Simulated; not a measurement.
**Fe wire along [100], 5 atoms a period: bands by functional and under strain**

Aim: is the Fe wire along [100], 5 atoms a period a metal or a semiconductor?

Main program and level: unnamed code; DFT PBE, plane waves, PAW; relaxation of a wire's period, in the first sound run; inputs show where later runs differ.

This is a report of a sequence of runs, with most program output left out.

**1. Starting point**

The cell holds 5 atoms: 5 Fe. Cell: a = 9.630 Å, b = 9.630 Å, c = 2.830 Å, α = 90.0°, β = 90.0°, γ = 90.0°. Vacuum lies along a and b. The structure's axis is c.

**2. Relaxation of atoms and period**

Band widths follow the bond lengths, so the wire is relaxed first. The atoms and the third cell vector are free; the box across stays fixed as vacuum. Moments are seeded so that a magnetic state can form if it lies lower. A Fermi-Dirac smearing is set since the result may be a metal. The pressure printed is a third of the stress's trace over the whole box, vacuum included; only the stress along the axis is relaxed.

Input file input.yaml:

```yaml
crystal:
  lattice:
    - [9.63, 0.0, 0.0]
    - [0.0, 9.63, 0.0]
    - [0.0, 0.0, 2.83]
  atoms:
    - { symbol: Fe, position: [0.5, 0.5, 0.0], spin: 2.4 }
    - { symbol: Fe, position: [0.353063344, 0.353063344, 0.5], spin: 2.4 }
    - { symbol: Fe, position: [0.353063344, 0.646936656, 0.5], spin: 2.4 }
    - { symbol: Fe, position: [0.646936656, 0.353063344, 0.5], spin: 2.4 }
    - { symbol: Fe, position: [0.646936656, 0.646936656, 0.5], spin: 2.4 }
magnetization:
  spin_polarized: true
kpoints:
  mp_grid: { grid: [1, 1, 29] }
scf:
  occupations: { method: fermi_dirac, width: 0.05 }
hamiltonian:
  xc: pbe
relax:
  cell: { fix: [a, b, alpha, beta, gamma] }
  max_steps: 60
```

Launch:

```bash
dft run input.yaml --threads 8 --pin off --max-ram 16384MiB --backend cpu --events-out ev --progress --plain --runs-dir out
```

The job ended after 22 s (8 threads of Intel Xeon 6975P-C (Granite Rapids), shared host; peak memory 1.2 GiB).

Step by step:

```csv
step,energy less that of the first step (eV),largest force component (eV/Å),pressure (GPa),volume (Å³)
1,0.0000,0.7938,-3.19,262.45
2,-0.3784,0.2584,-1.14,252.97
3,-0.4310,0.1221,0.46,245.06
4,-0.4362,0.0194,0.09,245.50
5,-0.4367,0.0033,0.06,244.62
6*,-0.4338,0.0030,0.06,244.62
```

Relaxation steps marked * repeat the geometry before them on a plane-wave basis chosen anew for their cell, so energy and pressure can jump there.

The run keeps the 16 symmetry operations that it works with, so distortions that break them were not tested.

```csv
cell as run,before,after,change
c (Å),2.830,2.638,-6.8 %
```

The atoms that moved most (Å, along periodic axes as changes of fractional coordinates times the final cell, across vacuum about the mean position):

```csv
atom,dx,dy,dz,length
Fe2,0.050,0.050,0.000,0.071
Fe3,0.050,-0.050,0.000,0.071
Fe4,-0.050,0.050,0.000,0.071
Fe5,-0.050,-0.050,0.000,0.071
```

The relaxed structure:

```cif
data_structure
_symmetry_space_group_name_H-M 'P 1'
_symmetry_Int_Tables_number 1
_cell_length_a 9.6300
_cell_length_b 9.6300
_cell_length_c 2.6378
_cell_angle_alpha 90.000
_cell_angle_beta 90.000
_cell_angle_gamma 90.000
_cell_volume 244.62
loop_
_atom_site_label
_atom_site_type_symbol
_atom_site_fract_x
_atom_site_fract_y
_atom_site_fract_z
_atom_site_occupancy
Fe1 Fe 0.50000 0.50000 0.00000 1
Fe2 Fe 0.35830 0.35830 0.50000 1
Fe3 Fe 0.35830 0.64170 0.50000 1
Fe4 Fe 0.64170 0.35830 0.50000 1
Fe5 Fe 0.64170 0.64170 0.50000 1
```

Numbers from this step:

```yaml
energy_at_zero_smearing: -22394.1125 eV
total_moment: 14.90 μB
absolute_moment: 15.30 μB
cell_length_along_the_wire: 2.638 Å
```

Site moment by atom:

```csv
atom,site moment (μB)
Fe1,2.13
Fe2,2.93
Fe3,2.93
Fe4,2.93
Fe5,2.93
```

The cell's length comes to 2.638 Å with an absolute moment of 15.30 μB a cell.

**3. Bands of the perfect wire**

This step: DFT PBE, plane waves, PAW; channels and complex bands of a perfect wire.

At the relaxed period the Bloch states of the perfect wire are found at each energy: those that move forward count the open channels, and those that decay describe how a disturbance dies away inside the wire itself. An energy step of 0.035 eV is under the 0.039 eV that the program asks for its thermal average at 300 K.

Input file input.yaml:

```yaml
crystal:
  lattice:
    - [9.63, 0.0, 0.0]
    - [0.0, 9.63, 0.0]
    - [0.0, 0.0, 2.6378304952]
  atoms:
    - { symbol: Fe, position: [0.5, 0.5, 0.0], spin: 2.13 }
    - { symbol: Fe, position: [0.358295772, 0.358295772, 0.5], spin: 2.93 }
    - { symbol: Fe, position: [0.358295772, 0.641704228, 0.5], spin: 2.93 }
    - { symbol: Fe, position: [0.641704228, 0.358295772, 0.5], spin: 2.93 }
    - { symbol: Fe, position: [0.641704228, 0.641704228, 0.5], spin: 2.93 }
magnetization:
  spin_polarized: true
kpoints:
  mp_grid: { grid: [1, 1, 31] }
  band_path: { path: ["Γ", Z], npoints: 50 }
scf:
  occupations: { method: fermi_dirac, width: 0.05 }
hamiltonian:
  xc: pbe
output:
  transmission:
    e_range: [-2, 2]
    de: 0.035
    kmesh: [1, 1]
    reduced_basis: true
    leads: [[0, 0]]
  dos: { e_range: [-5, 4] }
  write_potential: true
  write_density: true
  volumetric_format: npy
  elf: true
```

Run time: 3.2 min. Hardware: 8 threads; peak memory 3.6 GiB.

Numbers from this step:

```yaml
energy_at_zero_smearing: -22394.1121 eV
total_moment: 14.95 μB
absolute_moment: 15.35 μB
channels_at_the_energy_nearest_the_fermi_level_spin_up: 5
channels_at_the_energy_nearest_the_fermi_level_spin_down: 5
conductance_of_the_lead_as_this_run_defines_it: 5.587 G₀
band_gap: 0 eV
```

Table of open channels of the lead by energy, zero at the Fermi level:

```csv
energy (eV),spin up,spin down
-2.000,8,2
-1.895,6,2
-1.790,8,2
-1.685,8,0
-1.615,9,0
-1.510,6,0
-1.405,6,0
-1.300,6,6
-1.195,6,2
-1.090,4,2
-0.985,2,2
-0.915,3,2
-0.810,3,1
-0.705,1,1
-0.600,5,3
-0.495,5,3
-0.390,5,3
-0.285,5,6
-0.215,6,6
-0.110,5,5
-0.005,5,5
0.100,5,11
0.205,5,7
0.310,5,5
0.415,5,4
0.485,5,5
0.590,5,2
0.695,5,10
0.800,5,6
0.905,6,7
1.010,6,6
1.115,5,7
1.185,5,5
1.290,6,12
1.395,6,9
1.500,6,8
1.605,8,13
1.710,8,12
1.815,8,9
1.885,8,9
```

Spin up; the slowest values at each energy, most degenerate partners merged, listed up to 1.5 1/Å. Im kz of the slowest decaying states against energy, zero at the Fermi level:

```csv
energy (eV),decay 1 (Å⁻¹),decay 2 (Å⁻¹),decay 3 (Å⁻¹),decay 4 (Å⁻¹)
-2.000,0.0722,0.160,0.414,0.436
-1.790,0.101,0.108,0.318,0.417
-1.615,0.230,0.264,0.356,0.466
-1.405,0.0923,0.154,0.249,0.360
-1.195,0.0892,0.131,0.205,0.260
-0.985,0.0353,0.0530,0.189,0.237
-0.810,0.135,0.247,0.247,0.294
-0.600,0.213,0.220,0.362,0.381
-0.390,0.130,0.173,0.445,0.449
-0.215,0.102,0.489,0.509,0.645
-0.005,0.133,0.535,0.572,0.654
0.205,0.191,0.483,0.573,0.627
0.415,0.216,0.376,0.605,0.674
0.590,0.224,0.286,0.629,0.709
0.800,0.137,0.220,0.654,0.719
1.010,0.204,0.677,0.719,0.781
1.185,0.0102,0.180,0.695,0.716
1.395,0.130,0.711,0.714,0.762
1.605,0.703,0.732,0.732,0.822
1.815,0.693,0.701,0.748,0.822
```

Spin down; the slowest values at each energy, most degenerate partners merged, listed up to 1.5 1/Å. Table of Im kz of the slowest decaying states by energy, zero at the Fermi level:

```csv
energy (eV),decay 1 (Å⁻¹),decay 2 (Å⁻¹),decay 3 (Å⁻¹),decay 4 (Å⁻¹)
-2.0000,0.0832,0.285,0.343,0.408
-1.7550,0.214,0.269,0.403,0.460
-1.5100,0.211,0.228,0.241,0.414
-1.2650,0.117,0.231,0.268,0.428
-0.9850,0.175,0.265,0.272,0.317
-0.7400,0.0720,0.164,0.183,0.250
-0.4950,0.154,0.204,0.224,0.352
-0.2500,0.103,0.221,0.263,0.335
-0.0050,0.0528,0.111,0.197,0.330
0.2400,0.127,0.188,0.228,0.352
0.4850,0.128,0.162,0.278,0.353
0.7650,0.0496,0.0929,0.171,0.177
1.0100,0.155,0.163,0.164,0.208
1.2550,0.0570,0.164,0.203,0.267
1.5000,0.0394,0.0561,0.297,0.297
1.7450,0.178,0.285,0.327,0.357
```

Spin density in the ca plane at fractional y = 0.358, with atoms of Fe within 0.2 Å of it.

Values in e/Å³, 24 rows by 14 columns, each cell a mean:
```
0.0 0.0 0.0 0.0 0.0 0.0 0.0 0.0 0.0 0.0 0.0 0.0 0.0 0.0
0.0 0.0 0.0 0.0 0.0 0.0 0.0 0.0 0.0 0.0 0.0 0.0 0.0 0.0
0.0 0.0 0.0 0.0 0.0 0.0 0.0 0.0 0.0 0.0 0.0 0.0 0.0 0.0
0.0 0.0 0.0 0.0 0.0 0.0 0.0 0.0 0.0 0.0 0.0 0.0 0.0 0.0
0.0 0.0 0.0 0.0 0.0 0.0 0.0 0.0 0.0 0.0 0.0 0.0 0.0 0.0
0.0 0.0 0.0 0.0 0.0 0.1 0.1 0.1 0.1 0.1 0.0 0.0 0.0 0.0
0.0 0.0 0.0 0.1 0.2 0.3 0.5 0.5 0.5 0.3 0.2 0.1 0.0 0.0
0.0 0.0 0.1 0.2 0.5 1.3 2.6 3.3 2.6 1.3 0.5 0.2 0.1 0.0
0.0 0.0 0.1 0.2 0.8 2.2 4.7 6.2 4.7 2.2 0.8 0.2 0.1 0.0
0.0 0.0 0.0 0.1 0.4 0.9 1.8 2.3 1.8 0.9 0.4 0.1 0.0 0.0
0.0 0.0 0.0 0.0 0.0 0.1 0.2 0.2 0.2 0.1 0.0 0.0 0.0 0.0
0.0 0.0 0.0 0.0 0.0 0.0 0.0 0.0 0.0 0.0 0.0 0.0 0.0 0.0
0.0 0.0 0.0 0.0 0.0 0.0 0.0 0.0 0.0 0.0 0.0 0.0 0.0 0.0
0.0 0.0 0.0 0.1 0.1 0.4 0.6 0.8 0.6 0.4 0.1 0.1 0.0 0.0
0.0 0.0 0.1 0.2 0.6 1.7 3.4 4.5 3.4 1.7 0.6 0.2 0.1 0.0
0.0 0.0 0.1 0.2 0.8 2.0 4.2 5.6 4.2 2.0 0.8 0.2 0.1 0.0
0.0 0.0 0.1 0.1 0.3 0.7 1.2 1.5 1.2 0.7 0.3 0.1 0.1 0.0
0.0 0.0 0.0 0.1 0.1 0.1 0.2 0.2 0.2 0.1 0.1 0.1 0.0 0.0
0.0 0.0 0.0 0.0 0.0 0.0 0.0 0.0 0.0 0.0 0.0 0.0 0.0 0.0
0.0 0.0 0.0 0.0 0.0 0.0 0.0 0.0 0.0 0.0 0.0 0.0 0.0 0.0
0.0 0.0 0.0 0.0 0.0 0.0 0.0 0.0 0.0 0.0 0.0 0.0 0.0 0.0
0.0 0.0 0.0 0.0 0.0 0.0 0.0 0.0 0.0 0.0 0.0 0.0 0.0 0.0
0.0 0.0 0.0 0.0 0.0 0.0 0.0 0.0 0.0 0.0 0.0 0.0 0.0 0.0
0.0 0.0 0.0 0.0 0.0 0.0 0.0 0.0 0.0 0.0 0.0 0.0 0.0 0.0
```
Columns run along c (2.6 Å), rows up along a (9.6 Å). Atoms in or near the plane, at fractional coordinates: Fe at (0.50, 0.36), Fe at (0.50, 0.64).

ELF in the ca plane at fractional y = 0.358, with atoms of Fe within 0.2 Å of it. It is the smooth field of the valence electrons, not physical close to the nuclei.

Values, 24 rows by 14 columns, each cell a mean:
```
0.00 0.00 0.00 0.00 0.00 0.00 0.00 0.00 0.00 0.00 0.00 0.00 0.00 0.00
0.02 0.02 0.02 0.02 0.02 0.02 0.02 0.02 0.02 0.02 0.02 0.02 0.02 0.02
0.09 0.09 0.09 0.08 0.08 0.07 0.07 0.07 0.07 0.07 0.08 0.08 0.09 0.09
0.20 0.19 0.18 0.16 0.15 0.14 0.13 0.13 0.13 0.14 0.15 0.16 0.18 0.19
0.30 0.29 0.26 0.22 0.19 0.17 0.16 0.15 0.16 0.17 0.19 0.22 0.26 0.29
0.37 0.34 0.27 0.21 0.17 0.15 0.15 0.15 0.15 0.15 0.17 0.21 0.27 0.34
0.38 0.32 0.22 0.17 0.19 0.25 0.31 0.33 0.31 0.25 0.19 0.17 0.22 0.32
0.35 0.26 0.18 0.23 0.37 0.54 0.66 0.70 0.66 0.54 0.37 0.23 0.18 0.26
0.33 0.24 0.17 0.27 0.45 0.65 0.80 0.85 0.80 0.65 0.45 0.27 0.17 0.24
0.37 0.30 0.19 0.20 0.30 0.43 0.54 0.59 0.54 0.43 0.30 0.20 0.19 0.30
0.37 0.35 0.30 0.24 0.21 0.21 0.23 0.24 0.23 0.21 0.21 0.24 0.30 0.35
0.33 0.34 0.35 0.36 0.35 0.33 0.32 0.31 0.32 0.33 0.35 0.36 0.35 0.34
0.35 0.35 0.34 0.32 0.28 0.25 0.24 0.24 0.24 0.25 0.28 0.32 0.34 0.35
0.38 0.34 0.24 0.19 0.21 0.28 0.35 0.37 0.35 0.28 0.21 0.19 0.24 0.34
0.35 0.26 0.18 0.23 0.39 0.57 0.71 0.76 0.71 0.57 0.39 0.23 0.18 0.26
0.34 0.24 0.17 0.26 0.44 0.63 0.78 0.83 0.78 0.63 0.44 0.26 0.17 0.24
0.37 0.29 0.19 0.19 0.28 0.40 0.49 0.52 0.49 0.40 0.28 0.19 0.19 0.29
0.38 0.34 0.25 0.18 0.16 0.17 0.19 0.20 0.19 0.17 0.16 0.18 0.25 0.34
0.35 0.33 0.27 0.22 0.18 0.16 0.15 0.15 0.15 0.16 0.18 0.22 0.27 0.33
0.25 0.24 0.23 0.20 0.18 0.16 0.15 0.15 0.15 0.16 0.18 0.20 0.23 0.24
0.14 0.14 0.13 0.12 0.11 0.11 0.10 0.10 0.10 0.11 0.11 0.12 0.13 0.14
0.05 0.05 0.05 0.05 0.04 0.04 0.04 0.04 0.04 0.04 0.04 0.05 0.05 0.05
0.01 0.01 0.01 0.01 0.01 0.01 0.01 0.01 0.01 0.01 0.01 0.01 0.01 0.01
0.00 0.00 0.00 0.00 0.00 0.00 0.00 0.00 0.00 0.00 0.00 0.00 0.00 0.00
```
Columns run along c (2.6 Å), rows up along a (9.6 Å). Atoms in or near the plane, at fractional coordinates: Fe at (0.50, 0.36), Fe at (0.50, 0.64).

Electrostatic potential energy in the ca plane at fractional y = 0.358, with atoms of Fe within 0.2 Å of it. With pseudopotentials it is smooth inside the atoms' cores, unlike the true potential.

Values in eV, 24 rows by 14 columns, each cell a mean:
```
  6   6   6   6   6   6   6   6   6   6   6   6   6   6
  6   6   6   6   6   6   5   5   5   6   6   6   6   6
  6   5   5   5   5   5   5   5   5   5   5   5   5   5
  5   5   5   5   5   5   5   5   5   5   5   5   5   5
  5   5   5   4   4   4   3   3   3   4   4   4   5   5
  4   4   3   2   1   0  -2  -2  -2   0   1   2   3   4
  3   2   0  -3 -10 -18 -24 -26 -24 -18 -10  -3   0   2
  1   0  -4 -16 -32 -44 -50 -50 -50 -44 -32 -16  -4   0
  1  -1  -7 -22 -39 -50 -53 -53 -53 -50 -39 -22  -7  -1
  2   1  -2 -12 -25 -37 -44 -46 -44 -37 -25 -12  -2   1
  3   3   2   0  -4 -10 -14 -15 -14 -10  -4   0   2   3
  3   3   3   3   2   1   1   0   1   1   2   3   3   3
  3   3   3   2   0  -1  -3  -4  -3  -1   0   2   3   3
  2   2   0  -5 -13 -23 -29 -32 -29 -23 -13  -5   0   2
  1   0  -5 -18 -35 -46 -51 -52 -51 -46 -35 -18  -5   0
  1   0  -6 -21 -38 -50 -53 -53 -53 -50 -38 -21  -6   0
  2   1  -2  -9 -21 -33 -40 -42 -40 -33 -21  -9  -2   1
  4   3   2   0  -3  -6 -10 -11 -10  -6  -3   0   2   3
  5   5   4   4   3   2   2   1   2   2   3   4   4   5
  5   5   5   5   5   4   4   4   4   4   5   5   5   5
  5   5   5   5   5   5   5   5   5   5   5   5   5   5
  6   6   6   5   5   5   5   5   5   5   5   5   6   6
  6   6   6   6   6   6   6   6   6   6   6   6   6   6
  6   6   6   6   6   6   6   6   6   6   6   6   6   6
```
Columns run along c (2.6 Å; values clipped at the 3rd and 97th percentile), rows up along a (9.6 Å). Atoms in or near the plane, at fractional coordinates: Fe at (0.50, 0.36), Fe at (0.50, 0.64).

By hand: the program gives 4.6682 × 10^14 S/m² over the cell's cross-section of 92.74 Å² = 9.274 × 10^-19 m², so one cell conducts 4.329 × 10^-4 S. Divided by G0 = 2e²/h = 7.748 × 10^-5 S this is 5.59 G0, a resistance of 2.31 kΩ.

At the computed energy nearest the Fermi level there are 5 spin-up and 5 spin-down channels, and the thermal average gives 5.59 G₀.

**4. Another level of theory, level LDA, cutoff 420 eV**

This step: DFT LDA, plane waves, PAW; bands of a perfect wire at the PBE geometry.

The atoms stay at the PBE geometry and the functional changes. At fixed atoms LDA and the gradient-corrected functionals usually give like bands; this run checks that. Against the first PBE run of this kind, the mesh along the wire has 23 points against 31.

input.yaml, the sections that differ from step 3:

```yaml
kpoints:
  mp_grid: { grid: [1, 1, 23] }
  band_path: { path: ["Γ", Z], npoints: 50 }
hamiltonian:
  xc: lda
# crystal, magnetization, scf: as in step 3
# output: removed
```

Wall time 6.6 s (8 threads); peak memory 1.2 GiB.

This step gave:

```
energy at zero smearing : -22089.1687 eV
total moment            : 14.58 μB
absolute moment         : 14.80 μB
```

Site moment by atom:

```csv
atom,site moment (μB)
Fe1,2.01
Fe2,2.86
Fe3,2.86
Fe4,2.86
Fe5,2.86
```

Bands cross the Fermi level, as under PBE at the relaxed period, with an absolute moment of 14.80 μB a cell.

**5. Another level of theory, level PBEsol, cutoff 420 eV**

This step: DFT PBEsol, plane waves, PAW; bands of a perfect wire at the PBE geometry.

Edit input.yaml of step 4 so:

```diff
@@ -19,2 +19,2 @@
 hamiltonian:
-  xc: lda
+  xc: pbesol
```

The job ended after 6.9 s (8 threads; peak memory 1.2 GiB; 46 s of CPU time).

Bands cross the Fermi level, as under PBE at the relaxed period, with an absolute moment of 15.24 μB a cell.

**6. Levels at the same atoms, level r2SCAN, cutoff 500 eV**

This step: DFT r2SCAN, plane waves, PAW; bands of a perfect wire at the PBE geometry.

The atoms stay at the PBE geometry and the functional changes. r2SCAN also reads the kinetic-energy density; it often gives larger moments and wider gaps than PBE, at a higher cost. Against the first PBE run of this kind, the cutoff is 500 eV against 420 and the mesh along the wire has 23 points against 31.

Edit input.yaml of step 5 so:

```diff
@@ -19,2 +19,2 @@
 hamiltonian:
-  xc: pbesol
+  xc: r2scan
```

It took 93 s on 8 threads; peak memory 2.2 GiB.

Bands cross the Fermi level, as under PBE at the relaxed period, with an absolute moment of 16.73 μB a cell.

**7. Another level of theory, level PBE, no spin, cutoff 420 eV**

This step: DFT PBE, plane waves, PAW; bands of a perfect wire at the PBE geometry.

The same atoms without spin show what the magnetic order does to the bands. Against the first PBE run of this kind, the mesh along the wire has 23 points against 31.

input.yaml, the sections that differ from step 6:

```yaml
crystal:
  lattice:
    - [9.63, 0.0, 0.0]
    - [0.0, 9.63, 0.0]
    - [0.0, 0.0, 2.6378304952]
  atoms:
    - { symbol: Fe, position: [0.5, 0.5, 0.0] }
    - { symbol: Fe, position: [0.358295772, 0.358295772, 0.5] }
    - { symbol: Fe, position: [0.358295772, 0.641704228, 0.5] }
    - { symbol: Fe, position: [0.641704228, 0.358295772, 0.5] }
    - { symbol: Fe, position: [0.641704228, 0.641704228, 0.5] }
hamiltonian:
  xc: pbe
# kpoints, scf: as in step 6
# magnetization: removed
```

Wall time 2.4 s (8 threads); peak memory 0.93 GiB; 16 s of CPU time.

Bands cross the Fermi level, as under PBE at the relaxed period.

**8. At a strained period, period over the relaxed period 1.06, k-mesh 1×1×22**

This step: DFT PBE, plane waves, PAW; relaxation at a fixed period.

The period is set to 1.06 times the relaxed one and the atoms relax within it: strain changes bond lengths and angles, which shifts the bands against each other. Against the first PBE run of this kind, the mesh along the wire has 22 points against 31.

The cell differs from the one that the last finished run ended in (c 2.638 → 2.796 Å).

Input file input.yaml:

```yaml
crystal:
  lattice:
    - [9.63, 0.0, 0.0]
    - [0.0, 9.63, 0.0]
    - [0.0, 0.0, 2.7961003249]
  atoms:
    - { symbol: Fe, position: [0.5, 0.5, 0.0], spin: 2.13 }
    - { symbol: Fe, position: [0.358295772, 0.358295772, 0.5], spin: 2.93 }
    - { symbol: Fe, position: [0.358295772, 0.641704228, 0.5], spin: 2.93 }
    - { symbol: Fe, position: [0.641704228, 0.358295772, 0.5], spin: 2.93 }
    - { symbol: Fe, position: [0.641704228, 0.641704228, 0.5], spin: 2.93 }
magnetization:
  spin_polarized: true
kpoints:
  mp_grid: { grid: [1, 1, 22] }
  band_path: { path: ["Γ", Z], npoints: 50 }
scf:
  occupations: { method: fermi_dirac, width: 0.05 }
hamiltonian:
  xc: pbe
relax:
  max_steps: 40
  f_tol: 0.02
output:
  stress: true
```

Run time: 15 s. Hardware: 8 threads; peak memory 1.3 GiB.

(Part 1 of 2 ends here.)

[Logs are printed without paths, hosts, clocks, repeated set-up lines and the standing remarks that a program may print on its own settings, such as how far it seeks lower states.]

[Hosts, paths, dates, database ids (printed as entryN), source tags and the programs' standing remarks are cut or masked in the printed files.]
